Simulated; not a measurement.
The crystal is SiS2 (1T monolayer).

The cell holds 3 atoms: 1 Si and 2 S. Its edges and angles: a = 3.301 Å, b = 3.301 Å, c = 28.500 Å, α = 90.0°, β = 90.0°, γ = 120.0°. Vacuum lies along c.

```xyz
3
Lattice="3.3007 0.0000 0.0000 -1.6504 2.8585 0.0000 0.0000 0.0000 28.5000" Properties=species:S:1:pos:R:3
Si    0.0000    0.0000   14.2500
S     0.0000    1.9057   15.5736
S     1.6504    0.9528   12.9264
```

The structure was relaxed with PBE. The runs that relaxed it are not among those shown.

Gaps computed with an electronic-structure code without a self-energy: PBE 1.39 eV and HSE06 2.25 eV.

What gap should G0W0 on PBE give (6×6×1 mesh, 521 empty bands, screening to 90 eV, PAW set soft_1 files)?

About 2.87 eV: on its mesh the run moves the gap from 1.41 eV by +1.48 eV, and the mesh misses the edges by 0.01 eV. Among the scalar-relativistic levels given, HSE06 is nearest (−0.62 eV). Bands and cutoff are finite, so the gap is not at the basis limit. The miss can reach some tenths of an eV and take either sign; the mesh is an error of its own. The mesh in the plane is coarse for a sheet; gap and any exciton binding can still move on denser ones.

Wall times of the underlying runs (SiS2, 3 atoms, k-mesh 6×6×1, cutoff 420 eV), all on 4 threads of Arm Neoverse V1, shared host:

| run | level | empty bands | screening cutoff | frequencies | wall time |
| --- | --- | --- | --- | --- | --- |
| SCF and bands | PBE | – | – | – | 1.6 s |
| G0W0 | PBE | 521 | 90 eV | contour deformation | 2.4 min |
| SCF and bands | HSE06 | – | – | – | 37 s |

[Paths, hosts, dates, memory and timing lines, banners, echoed tables and standing remarks are left out of the program output.]

[Logs are printed without paths, hosts, clocks, repeated set-up lines and the standing remarks that a program may print on its own settings, such as how far it seeks lower states.]

[Runs of the session that timed out or met a known fault of the program may be left out.]

[Cells called generated may have been cut or substituted from an entry of the Crystallography Open Database or the Materials Project.]

[Hosts, paths, dates, database ids (printed as entryN), source tags and the programs' standing remarks are cut or masked in the printed files.]
